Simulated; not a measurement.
## 1T-HfO2 on TaC(111): work function and capacitance

Aim: how a film of 1T-HfO2 changes the work function of TaC(111), and how thick it looks to a field.

Calculated with an electronic-structure code; plane-wave DFT, PBE-D3(BJ), built-in PAW.

### 1. The starting structure

The cell holds 7 atoms: 4 Ta and 3 C. Its edges and angles: a = 3.240 Å, b = 3.240 Å, c = 25.560 Å, α = 90.0°, β = 90.0°, γ = 120.0°. Vacuum lies along c.

### 2. The bare metal

The metal alone, strained to the film's lattice, gives the work function from which the change is counted. The dipole correction removes the false field that a one-sided slab makes across the periodic vacuum, so each face gets a flat vacuum level of its own.

input.yaml reads:

```yaml
crystal:
  lattice:
    - [3.24, 0.0, 0.0]
    - [-1.62, 2.8059223083, 0.0]
    - [0.0, 0.0, 25.5598880818]
  atoms:
    - { symbol: Ta, position: [0.66666667, 0.33333333, 0.3521142178] }
    - { symbol: C, position: [0.0, 0.0, 0.4014094786] }
    - { symbol: Ta, position: [0.33333333, 0.66666667, 0.4507047393] }
    - { symbol: C, position: [0.66666667, 0.33333333, 0.5] }
    - { symbol: Ta, position: [0.0, 0.0, 0.5492952607] }
    - { symbol: C, position: [0.33333333, 0.66666667, 0.5985905214] }
    - { symbol: Ta, position: [0.66666667, 0.33333333, 0.6478857822] }
kpoints:
  mp_grid: { grid: [12, 12, 1] }
hamiltonian:
  xc: pbe
  dispersion: d3bj
scf:
  occupations: { method: fermi_dirac, width: 0.1 }
  convergence: { dr2_threshold: 1.0e-09 }
efield:
  axis: 3
  dipole_correction: true
  ramp_position: 0.97
  ramp_width: 0.06
relax:
  f_tol: 0.005
  max_steps: 90
  constraints: [{ sites: [0, 1, 2] }]
output:
  write_potential: true
  write_density: true
  volumetric_format: npy
```

On the command line:

```
$ dft run input.yaml --threads 4 --pin off --max-ram 8192MiB --backend cpu --events-out ev --progress --plain --runs-dir out
```

Numbers of over 12 decimals in the logs are rounded to 6 here.

The log of the run:

```text
Engine: dft, x86_64-unknown-linux-gnu
Pseudopotentials: kind: paw
Pseudopotential: Ta, paw, valence charge 13, recommended cutoff 420 eV (normal), Ta.paw
Pseudopotential: C, paw, valence charge 4, recommended cutoff 420 eV (normal), C.paw
Functional definition: PBE
  parameter kappa = 0.804
  parameter beta = 0.066725
  exchange = pbe_x(kappa = kappa, mu = beta*pi^2/3)
  correlation = pbe_c(beta = beta)
Crystal: 7 atoms, lattice volume = 232.370 Å³
Basis set: ecut = 420 eV, 4633 PW (Γ), exchange–correlation on 48×48×360 points (8 copies of the dense FFT grid, shifted against one another)
Bands: 39, of which v1, the nominal top of the filled ones, is band 32 counted from 1 (31 counted from 0)
Symmetry: 6 space group operations
k-points: 19 of 144 (time reversal used)
Non-local potential: Ta, projectors of the file, l = 0: 3, l = 1: 2, l = 2: 2, l = 3: 1
Non-local potential: C, projectors of the file, l = 0: 2, l = 1: 2, l = 2: 1
PAW form: soft (Blöchl's): semilocal exchange-correlation on the pseudo side does not see the compensation charge
PAW one-centre angular grid: Ta, 590 points (default); XC on 64 Gauss nodes
PAW one-centre angular grid: C, 110 points (default); XC on 64 Gauss nodes
Initial density: superposition of atomic densities (neutral atoms: chi_scale 0, normalization atom), corrected by the library's trained network
Initial wavefunctions: pseudopotential atomic-orbital guess
Functional: x = pbe(κ = 0.804, μ = 0.219515), c = pbe(β = 0.066725)
SCF iter   1: F=—  HF=-40485.286299 eV  |F-HF|=—  |Δ(HF+E_count)|=         —  Δρ=3.97e-3  dr2=1.55e-1  ethr=1.77e-3  p=0.000 e·Å  D=2.06e-13 V/Å  ΔV_dip=-0.00 eV  dr2_dipole=1.04e-5  V_vac-E_F(+/−)=5.29/5.29 eV  ⟨swp⟩=8.3  Hψ=3802  notcnv=0
efield: sawtooth ramp at fractional position 0.9700 (set: `efield.ramp_position`, or a place that a band, a saddle search or an elastic batch's reference lends), width 0.0600; the density the first Hamiltonian is built on has a dipole p = 0.000 e·Å; the dipole correction subtracts the counter field D = 2.06e-13 V/Å, which shifts the + side's vacuum level by -0.00 eV against the − side's; the planar-averaged density in the ramp window peaks in size at 1.5e-5 e/Å³
preconditioner: auto → LDOS  [metal: Δε(μ)=0.112 eV  Ē_g=6.887 eV  σ=0.100 eV  W_gap=0.27  n_scr=16 (ndim 8)  ℏωp=13.8 eV  f_vac=0.539  D(μ)=2.94/eV (n_scr^D=12)  β→1.0]
SCF iter   2: F=—  HF=-40485.266619 eV  |F-HF|=—  |Δ(HF+E_count)|=   1.97e-2  Δρ=2.87e-3  dr2=3.68e-2  ethr=2.42e-4  p=-0.000 e·Å  D=-1.82e-5 V/Å  ΔV_dip=0.00 eV  dr2_dipole=2.07e-5  V_vac-E_F(+/−)=4.75/4.75 eV  ⟨swp⟩=2.6  Hψ=1333  notcnv=0
SCF iter   3: F=—  HF=-40485.262238 eV  |F-HF|=—  |Δ(HF+E_count)|=   4.38e-3  Δρ=1.30e-3  dr2=7.57e-3  ethr=5.74e-5  p=-0.000 e·Å  D=-8.81e-7 V/Å  ΔV_dip=0.00 eV  dr2_dipole=1.96e-7  V_vac-E_F(+/−)=4.81/4.81 eV  ⟨swp⟩=2.3  Hψ=1228  notcnv=0
SCF iter   4: F=—  HF=-40485.260980 eV  |F-HF|=—  |Δ(HF+E_count)|=   1.26e-3  Δρ=3.53e-4  dr2=7.64e-4  ethr=1.18e-5  p=0.000 e·Å  D=3.46e-6 V/Å  ΔV_dip=-0.00 eV  dr2_dipole=2.11e-8  V_vac-E_F(+/−)=4.78/4.78 eV  ⟨swp⟩=2.1  Hψ=1077  notcnv=0
SCF iter   5: F=—  HF=-40485.260882 eV  |F-HF|=—  |Δ(HF+E_count)|=   9.77e-5  Δρ=1.51e-4  dr2=1.12e-4  ethr=1.19e-6  p=0.000 e·Å  D=2.36e-6 V/Å  ΔV_dip=-0.00 eV  dr2_dipole=2.71e-8  V_vac-E_F(+/−)=4.74/4.74 eV  ⟨swp⟩=3.1  Hψ=1288  notcnv=0
SCF iter   6: F=—  HF=-40485.260880 eV  |F-HF|=—  |Δ(HF+E_count)|=   2.01e-6  Δρ=5.51e-5  dr2=8.70e-6  ethr=1.74e-7  p=0.000 e·Å  D=1.20e-6 V/Å  ΔV_dip=-0.00 eV  dr2_dipole=1.09e-8  V_vac-E_F(+/−)=4.73/4.73 eV  ⟨swp⟩=2.2  Hψ=1048  notcnv=0
SCF iter   7: F=—  HF=-40485.260892 eV  |F-HF|=—  |Δ(HF+E_count)|=   1.22e-5  Δρ=2.25e-5  dr2=1.85e-6  ethr=1.36e-8  p=0.000 e·Å  D=2.76e-7 V/Å  ΔV_dip=-0.00 eV  dr2_dipole=1.74e-10  V_vac-E_F(+/−)=4.73/4.73 eV  ⟨swp⟩=2.7  Hψ=1270  notcnv=0
SCF iter   8: F=—  HF=-40485.260749 eV  |F-HF|=—  |Δ(HF+E_count)|=   1.44e-4  Δρ=7.57e-6  dr2=3.81e-7  ethr=2.89e-9  p=-0.000 e·Å  D=-3.43e-8 V/Å  ΔV_dip=0.00 eV  dr2_dipole=7.78e-11  V_vac-E_F(+/−)=4.73/4.73 eV  ⟨swp⟩=2.5  Hψ=1122  notcnv=0
SCF iter   9: F=—  HF=-40485.260749 eV  |F-HF|=—  |Δ(HF+E_count)|=   1.98e-7  Δρ=3.28e-6  dr2=2.33e-8  ethr=5.95e-10  p=-0.000 e·Å  D=-6.03e-8 V/Å  ΔV_dip=0.00 eV  dr2_dipole=6.79e-11  V_vac-E_F(+/−)=4.73/4.73 eV  ⟨swp⟩=2.2  Hψ=1046  notcnv=0
SCF iter  10: F=—  HF=-40485.260749 eV  |F-HF|=—  |Δ(HF+E_count)|=   7.93e-8  Δρ=9.04e-7  dr2=1.63e-9  ethr=3.64e-11  p=-0.000 e·Å  D=-5.51e-11 V/Å  ΔV_dip=0.00 eV  dr2_dipole=6.46e-13  V_vac-E_F(+/−)=4.73/4.73 eV  ⟨swp⟩=2.9  Hψ=1362  notcnv=0
SCF iter  11: F=-40485.260749 eV  HF=-40485.260749 eV  |F-HF|=5.09e-11  |Δ(HF+E_count)|=   9.17e-9  Δρ=2.78e-7  dr2=2.74e-10  ethr=1.56e-12  p=0.000 e·Å  D=8.02e-10 V/Å  ΔV_dip=-0.00 eV  dr2_dipole=3.08e-14  V_vac-E_F(+/−)=4.73/4.73 eV  ⟨swp⟩=10.2  Hψ=5195  notcnv=0
SCF 1 converged in 11 iterations: F = -40485.260749 eV  dr2 = 2.74e-10
  greatest PAW one-centre occupation: 0.999 electrons in one spin orbital (limit 2), on the Ta atom at site 2 (counted from 0), in its partial waves of l = 0
relax step   1: F+E_penalty+E_count = -40485.26074880 eV  Δ(F+E_penalty+E_count) = +0.000e0 eV  max|allowed force component| = 1.854e0 eV/Å  Δτ_max = 0.0000 Å  (11 SCF iters, accepted)
Initial density: handed on by an earlier stage of this run
Initial wavefunctions: those handed on with the density
SCF iter   1: F=—  HF=-40485.386113 eV  |F-HF|=—  |Δ(HF+E_count)|=         —  Δρ=1.07e-2  dr2=2.16e0  ethr=3.10e-3  p=-0.000 e·Å  D=-3.76e-8 V/Å  ΔV_dip=0.00 eV  dr2_dipole=3.95e-1  V_vac-E_F(+/−)=4.87/4.87 eV  ⟨swp⟩=6.3  Hψ=2186  notcnv=0
efield: sawtooth ramp at fractional position 0.9700 (set: `efield.ramp_position`, or a place that a band, a saddle search or an elastic batch's reference lends), width 0.0600; the density the first Hamiltonian is built on has a dipole p = -0.000 e·Å; the dipole correction subtracts the counter field D = -3.76e-8 V/Å, which shifts the + side's vacuum level by +0.00 eV against the − side's; the planar-averaged density in the ramp window peaks in size at 6.9e-7 e/Å³
preconditioner: auto → LDOS  [metal: Δε(μ)=0.047 eV  Ē_g=6.985 eV  σ=0.100 eV  W_gap=0.12  n_scr=16 (ndim 8)  ℏωp=13.8 eV  f_vac=0.548  D(μ)=3.55/eV (n_scr^D=12)  β→1.0]
SCF iter   2: F=—  HF=-40485.331892 eV  |F-HF|=—  |Δ(HF+E_count)|=   5.42e-2  Δρ=8.29e-3  dr2=6.93e-1  ethr=3.10e-3  p=0.012 e·Å  D=9.62e-3 V/Å  ΔV_dip=-0.25 eV  dr2_dipole=4.70e-3  V_vac-E_F(+/−)=4.48/4.72 eV  ⟨swp⟩=3.1  Hψ=1329  notcnv=0
[...]
SCF iter   9: F=—  HF=-40485.408686 eV  |F-HF|=—  |Δ(HF+E_count)|=   2.43e-8  Δρ=1.72e-6  dr2=1.96e-8  ethr=3.96e-10  p=0.003 e·Å  D=2.05e-3 V/Å  ΔV_dip=-0.05 eV  dr2_dipole=1.60e-9  V_vac-E_F(+/−)=4.69/4.75 eV  ⟨swp⟩=2.0  Hψ=1027  notcnv=0
SCF iter  10: F=—  HF=-40485.408686 eV  |F-HF|=—  |Δ(HF+E_count)|=   1.78e-8  Δρ=8.38e-7  dr2=3.57e-9  ethr=3.07e-11  p=0.003 e·Å  D=2.06e-3 V/Å  ΔV_dip=-0.05 eV  dr2_dipole=8.96e-10  V_vac-E_F(+/−)=4.69/4.75 eV  ⟨swp⟩=2.2  Hψ=1258  notcnv=0
SCF iter  11: F=-40485.408686 eV  HF=-40485.408686 eV  |F-HF|=4.15e-10  |Δ(HF+E_count)|=   2.50e-9  Δρ=3.05e-7  dr2=4.57e-10  ethr=1.56e-12  p=0.003 e·Å  D=2.06e-3 V/Å  ΔV_dip=-0.05 eV  dr2_dipole=2.29e-11  V_vac-E_F(+/−)=4.69/4.75 eV  ⟨swp⟩=10.3  Hψ=5237  notcnv=0
SCF 3 converged in 11 iterations: F = -40485.408686 eV  dr2 = 4.57e-10
relax step   3: F+E_penalty+E_count = -40485.40868553 eV  Δ(F+E_penalty+E_count) = -1.479e-1 eV  max|allowed force component| = 3.709e-1 eV/Å  Δτ_max = 0.0836 Å  (11 SCF iters, accepted)
[...]
relax step   4: F+E_penalty+E_count = -40485.41347116 eV  Δ(F+E_penalty+E_count) = -4.786e-3 eV  max|allowed force component| = 3.522e-2 eV/Å  Δτ_max = 0.0176 Å  (9 SCF iters, accepted)
[...]
relax step   5: F+E_penalty+E_count = -40485.41350061 eV  Δ(F+E_penalty+E_count) = -2.945e-5 eV  max|allowed force component| = 1.081e-2 eV/Å  Δτ_max = 0.0049 Å  (8 SCF iters, accepted)
SCF iter   1: F=—  HF=-40485.413648 eV  |F-HF|=—  |Δ(HF+E_count)|=         —  Δρ=1.43e-4  dr2=3.61e-4  ethr=5.90e-6  p=0.003 e·Å  D=2.41e-3 V/Å  ΔV_dip=-0.06 eV  dr2_dipole=1.11e-4  V_vac-E_F(+/−)=4.69/4.75 eV  ⟨swp⟩=1.9  Hψ=1098  notcnv=0
efield: sawtooth ramp at fractional position 0.9700 (set: `efield.ramp_position`, or a place that a band, a saddle search or an elastic batch's reference lends), width 0.0600; the density the first Hamiltonian is built on has a dipole p = 0.003 e·Å; the dipole correction subtracts the counter field D = 2.41e-3 V/Å, which shifts the + side's vacuum level by -0.06 eV against the − side's; the planar-averaged density in the ramp window peaks in size at 5.6e-6 e/Å³
preconditioner: auto → LDOS  [metal: Δε(μ)=0.091 eV  Ē_g=6.892 eV  σ=0.100 eV  W_gap=0.22  n_scr=16 (ndim 8)  ℏωp=13.8 eV  f_vac=0.541  D(μ)=3.25/eV (n_scr^D=12)  β→1.0]
SCF iter   2: F=—  HF=-40485.413650 eV  |F-HF|=—  |Δ(HF+E_count)|=   1.89e-6  Δρ=8.38e-5  dr2=8.92e-5  ethr=5.64e-7  p=0.003 e·Å  D=2.47e-3 V/Å  ΔV_dip=-0.06 eV  dr2_dipole=4.74e-6  V_vac-E_F(+/−)=4.69/4.75 eV  ⟨swp⟩=2.0  Hψ=1054  notcnv=0
SCF iter   3: F=—  HF=-40485.413666 eV  |F-HF|=—  |Δ(HF+E_count)|=   1.64e-5  Δρ=3.69e-5  dr2=7.79e-6  ethr=1.39e-7  p=0.003 e·Å  D=2.44e-3 V/Å  ΔV_dip=-0.06 eV  dr2_dipole=1.49e-8  V_vac-E_F(+/−)=4.69/4.75 eV  ⟨swp⟩=2.0  Hψ=1048  notcnv=0
SCF iter   4: F=—  HF=-40485.413655 eV  |F-HF|=—  |Δ(HF+E_count)|=   1.10e-5  Δρ=8.15e-6  dr2=2.89e-7  ethr=1.22e-8  p=0.003 e·Å  D=2.44e-3 V/Å  ΔV_dip=-0.06 eV  dr2_dipole=2.43e-8  V_vac-E_F(+/−)=4.69/4.75 eV  ⟨swp⟩=3.1  Hψ=1218  notcnv=0
SCF iter   5: F=—  HF=-40485.413515 eV  |F-HF|=—  |Δ(HF+E_count)|=   1.40e-4  Δρ=2.08e-6  dr2=1.65e-8  ethr=4.52e-10  p=0.003 e·Å  D=2.43e-3 V/Å  ΔV_dip=-0.06 eV  dr2_dipole=6.65e-11  V_vac-E_F(+/−)=4.69/4.75 eV  ⟨swp⟩=2.6  Hψ=1228  notcnv=0
SCF iter   6: F=—  HF=-40485.413515 eV  |F-HF|=—  |Δ(HF+E_count)|=   2.83e-8  Δρ=7.70e-7  dr2=2.69e-9  ethr=2.57e-11  p=0.003 e·Å  D=2.43e-3 V/Å  ΔV_dip=-0.06 eV  dr2_dipole=7.10e-12  V_vac-E_F(+/−)=4.69/4.75 eV  ⟨swp⟩=2.8  Hψ=1332  notcnv=0
SCF iter   7: F=-40485.413515 eV  HF=-40485.413515 eV  |F-HF|=2.11e-10  |Δ(HF+E_count)|=   3.33e-9  Δρ=3.51e-7  dr2=5.25e-10  ethr=1.56e-12  p=0.003 e·Å  D=2.42e-3 V/Å  ΔV_dip=-0.06 eV  dr2_dipole=1.84e-11  V_vac-E_F(+/−)=4.69/4.75 eV  ⟨swp⟩=10.4  Hψ=5168  notcnv=0
SCF 6 converged in 7 iterations: F = -40485.413515 eV  dr2 = 5.25e-10
relax step   6: F+E_penalty+E_count = -40485.41351499 eV  Δ(F+E_penalty+E_count) = -1.437e-5 eV  max|allowed force component| = 6.106e-4 eV/Å  Δτ_max = 0.0021 Å  (7 SCF iters, accepted)
NSCF: frozen V_eff on 19 k-points
the band table was solved once a step of the walk had ended and its energy, with any forces and stress, was formed, with the checks that follow a solve (3402 applications of the Hamiltonian). They found nothing against the state; the energy, forces and stress were not computed again (output.eigenvalues in the input reference)
WARN: The input density's exchange-correlation potential varies sharply where the density is thin. Do not read a vacuum level from v_tot or v_xc, or from such a field of the output density. On a cell that repeats whose density bears no net charge and no dipole along the vacuum's axis use v_es (v_loc + v_h of the components); under efield.dipole_correction with no amplitude use v_es + v_field, which holds any external [...]
SCF converged after 7 iterations
Free energy (F): -40485.413515 eV
Harris-Foulkes:  -40485.413515 eV  (|F-HF|=2.11e-10)
Internal energy: -40485.304820 eV  (E = F + TS)
E sigma→0 (E₀):  -40485.359167 eV
Entropy (-TS):   -0.108695 eV (-15.528 meV/atom)
Fermi energy:    4.258742 eV
Dipole field:    D = 0.002428 V/Å  (p = 0.003118 e·Å, saw-weighted, corrected)
Work function:   Φ+ = 4.6877 eV   Φ− = 4.7498 eV
Levels:          The Fermi level and band energies are counted from a zero that moves with the ramp; work functions are not
--- Per-component energies (eV) ---
  E_band       = -1277.211871
  E_kinetic    = 1718.062621
  E_local      = -71794.133446  (includes V_loc(G=0)·N_el)
  E_nonlocal   = 134.511438
  E_hartree    = 35062.536149
  E_xc         = -1014.953513
  E_vxc        = -990.850264  (∫ρ·V_xc dr)
  E_paw        = -33882.057029  (= ΣΔE_a)
  E_vpaw       = -469.875328  (= ΣTr[D̂ρ^β])
  E_aug_tail   = 0.000636  (compensation charges beyond the density's cutoff)
  E_efield     = 0.000004  (sawtooth field / dipole correction)
  E_vefield    = -0.000019  (∫n·V_field dr)
  E_ewald      = 29293.195502
  E_disp       = -2.467182  (pairwise vdW)
  E_smearing   = -0.108695  (= −TS)
  E_closure    = -0.000000  (closes the sum)
  Σ components = -40485.413515   (vs F -40485.413515, Δ=0.00e0)
--- Forces (eV/Å), atoms counted from 1 ---
  atom   1  Ta     0.00000000     0.00000000     1.72200430
  atom   2  C     -0.00000000    -0.00000000    -1.06488889
  atom   3  Ta    -0.00000000    -0.00000000    -0.65806603
  atom   4  C      0.00000000     0.00000000    -0.00034604
  atom   5  Ta    -0.00000000     0.00000000     0.00034239
  atom   6  C     -0.00000000     0.00000000     0.00032702
  atom   7  Ta     0.00000000    -0.00000000     0.00061060
  max |Σ_I F_I| component: 1.66e-5 eV/Å
--- Band table (eV; the first three rows and the last of 19) ---
  k-point 0: bands = [... 28 lower, 3.2383, 3.3689, 3.3689, 3.6345, 3.8841, 4.5363, 4.5363, 5.3608, ... 3 higher]
  k-point 1: bands = [... 28 lower, 3.0383, 3.2984, 3.5863, 3.6241, 4.0532, 4.4564, 4.5885, 4.9477, ... 3 higher]
  k-point 2: bands = [... 28 lower, 2.4255, 3.2447, 3.3970, 4.0621, 4.1235, 4.5734, 4.8822, 5.0115, ... 3 higher]
  k-point 18: bands = [... 28 lower, 3.4016, 3.5853, 3.9851, 3.9914, 5.1256, 5.7397, 5.8311, 6.0622, ... 3 higher]
--- Relaxed structure (6 steps of the walk, 5 accepted, 0 SCFs on fresh bases) ---
  F+E_penalty+E_count = -40485.41351499 eV   max|allowed force component| = 6.106e-4 eV/Å
  atoms:
    - { symbol: Ta, position: [0.666667, 0.333333, 0.3521142178] }
    - { symbol: C, position: [5.2112509285377527e-17, 5.286776313154904e-17, 0.4014094786] }
    - { symbol: Ta, position: [0.333333, 0.666667, 0.4507047393] }
    - { symbol: C, position: [0.666667, 0.333333, 0.500766] }
    - { symbol: Ta, position: [5.49369442066485e-17, 5.2867763131549067e-17, 0.551230] }
    - { symbol: C, position: [0.333333, 0.666667, 0.601492] }
    - { symbol: Ta, position: [0.666667, 0.333333, 0.644855] }
```

Run time: 1.8 min. Hardware: 4 threads of Intel Xeon at 2.50GHz (Skylake/Cascade Lake), shared host; peak memory 0.64 GiB.

Step by step:

```tsv
step	energy less that of the first step (eV)	largest force component (eV/Å)
1	0.0000	1.8544
2	0.0174	2.0948
3	-0.1479	0.3709
4	-0.1527	0.0352
5	-0.1528	0.0108
6	-0.1528	0.0006
```

Relaxation step 2 was tried and not accepted.

Forces are held to the 6 operations that the run works with; a distortion that breaks them can't arise in this run.

The atoms that moved most (Å):

```tsv
atom	dx	dy	dz	length
Ta7	0.000	0.000	-0.077	0.077
C6	0.000	0.000	0.074	0.074
Ta5	0.000	0.000	0.049	0.049
C4	0.000	0.000	0.020	0.020
```

This step gave:

```yaml
energy_at_zero_smearing: -40485.3592 eV
work_function_upper_face: 4.688 eV
work_function_lower_face: 4.750 eV
dipole_along_the_normal: 0.003118 e·Å
step_between_the_vacuum_levels: -0.06205 eV
```

Running mean over 2.52 and then 5.419 Å of the planar mean; the ramp of the sawtooth is left out. Table of electron's electrostatic potential energy less the Fermi level by z:

```tsv
z (Å)	electron's electrostatic potential energy less the Fermi level (eV)
3.0	4.74
3.5	4.72
4.0	4.67
4.5	4.51
5.0	4.09
5.5	3.31
6.0	2.23
6.5	0.933
7.0	-0.510
7.5	-2.00
8.0	-3.51
8.5	-5.02
9.0	-6.51
9.5	-7.96
10.0	-9.26
10.5	-10.3
11.0	-10.9
11.5	-11.3
12.0	-11.5
12.5	-11.7
13.0	-11.7
13.5	-11.8
14.0	-11.6
14.5	-11.2
15.0	-10.6
15.5	-9.54
16.0	-8.24
16.5	-6.81
17.0	-5.32
17.5	-3.79
18.0	-2.21
18.5	-0.645
19.0	0.848
19.5	2.18
20.0	3.28
20.5	4.05
21.0	4.46
21.5	4.61
22.0	4.66
22.5	4.68
```

The relaxation took 6 steps and lowered the energy by 0.15 eV; the largest force on the free atoms ends at 6.1e-4 eV/Å.

The work function of the upper face is 4.69 eV.

[end of part 1 of 6]

[Logs are printed without paths, hosts, clocks, repeated set-up lines and the standing remarks that a program may print on its own settings, such as how far it seeks lower states.]

[Hosts, paths, dates, database ids (printed as entryN), source tags and the programs' standing remarks are cut or masked in the printed files.]

[Maps of the electrostatic potential energy from the program leave out the sawtooth potential of an applied field or a dipole correction, so their vacuum need not be flat; planar profiles and work functions include it.]
